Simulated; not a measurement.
System: linear Y chain.

The cell holds 12 atoms: 12 Y. Cell: a = 7.500 Å, b = 7.500 Å, c = 37.654 Å, α = 90.0°, β = 90.0°, γ = 90.0°. Vacuum lies along a and b. The structure's axis is c.

```
Y
1.0
     7.50000    0.00000    0.00000
     0.00000    7.50000    0.00000
     0.00000    0.00000   37.65429
Y
12
Cartesian
  3.7500 3.7500 0.0000
  3.7500 3.7500 2.9879
  3.7500 3.7500 5.9757
  3.7500 3.7500 8.9636
  3.7500 3.7500 11.9514
  3.7500 3.7500 14.9393
  3.7500 3.7500 19.7271
  3.7500 3.7500 22.7150
  3.7500 3.7500 25.7029
  3.7500 3.7500 28.6907
  3.7500 3.7500 31.6786
  3.7500 3.7500 34.6664
```

Computed with an electronic-structure code: DFT PBE, plane waves, PAW; transmission of a junction in a chain. Run with stretch of the bond 1.8 Å, cutoff 420 eV, 1×1×4 k-mesh, smearing width 0.05 eV. The program calls the step of the lead's Hamiltonian too large. The largest term of its error estimate for the conductance is 5 %.

Give the transmission against energy at this level of theory.

Each channel passes at most one electron wave, so a value between whole numbers means that at least one channel is partly reflected. The transmission at the Fermi level comes to 1.06.

The transmission, one spin by energy, zero at the Fermi level:

| energy (eV) | transmission, one spin |
| --- | --- |
| -2.000 | 0.321 |
| -1.790 | 0.552 |
| -1.615 | 0.708 |
| -1.405 | 0.701 |
| -1.195 | 0.632 |
| -0.985 | 0.612 |
| -0.810 | 0.623 |
| -0.600 | 0.635 |
| -0.390 | 0.686 |
| -0.215 | 0.750 |
| -0.005 | 1.06 |
| 0.205 | 1.15 |
| 0.415 | 1.18 |
| 0.485 | 2.16 |
| 0.590 | 1.48 |
| 0.730 | 1.49 |
| 0.800 | 1.24 |
| 1.010 | 1.19 |
| 1.185 | 1.13 |
| 1.395 | 1.03 |
| 1.605 | 1.03 |
| 1.815 | 0.876 |
| 1.920 | 1.01 |

Measured cost: 64 s on 4 threads of Intel Xeon Platinum 8259CL at 2.50GHz (Skylake/Cascade Lake), shared host (SCF, transmission and DOS, PBE, Y, 12 atoms, k-mesh 1×1×4, cutoff 420 eV).

[Logs are printed without paths, hosts, clocks, repeated set-up lines and the standing remarks that a program may print on its own settings, such as how far it seeks lower states.]

[Hosts, paths, dates, database ids (printed as entryN), source tags and the programs' standing remarks are cut or masked in the printed files.]
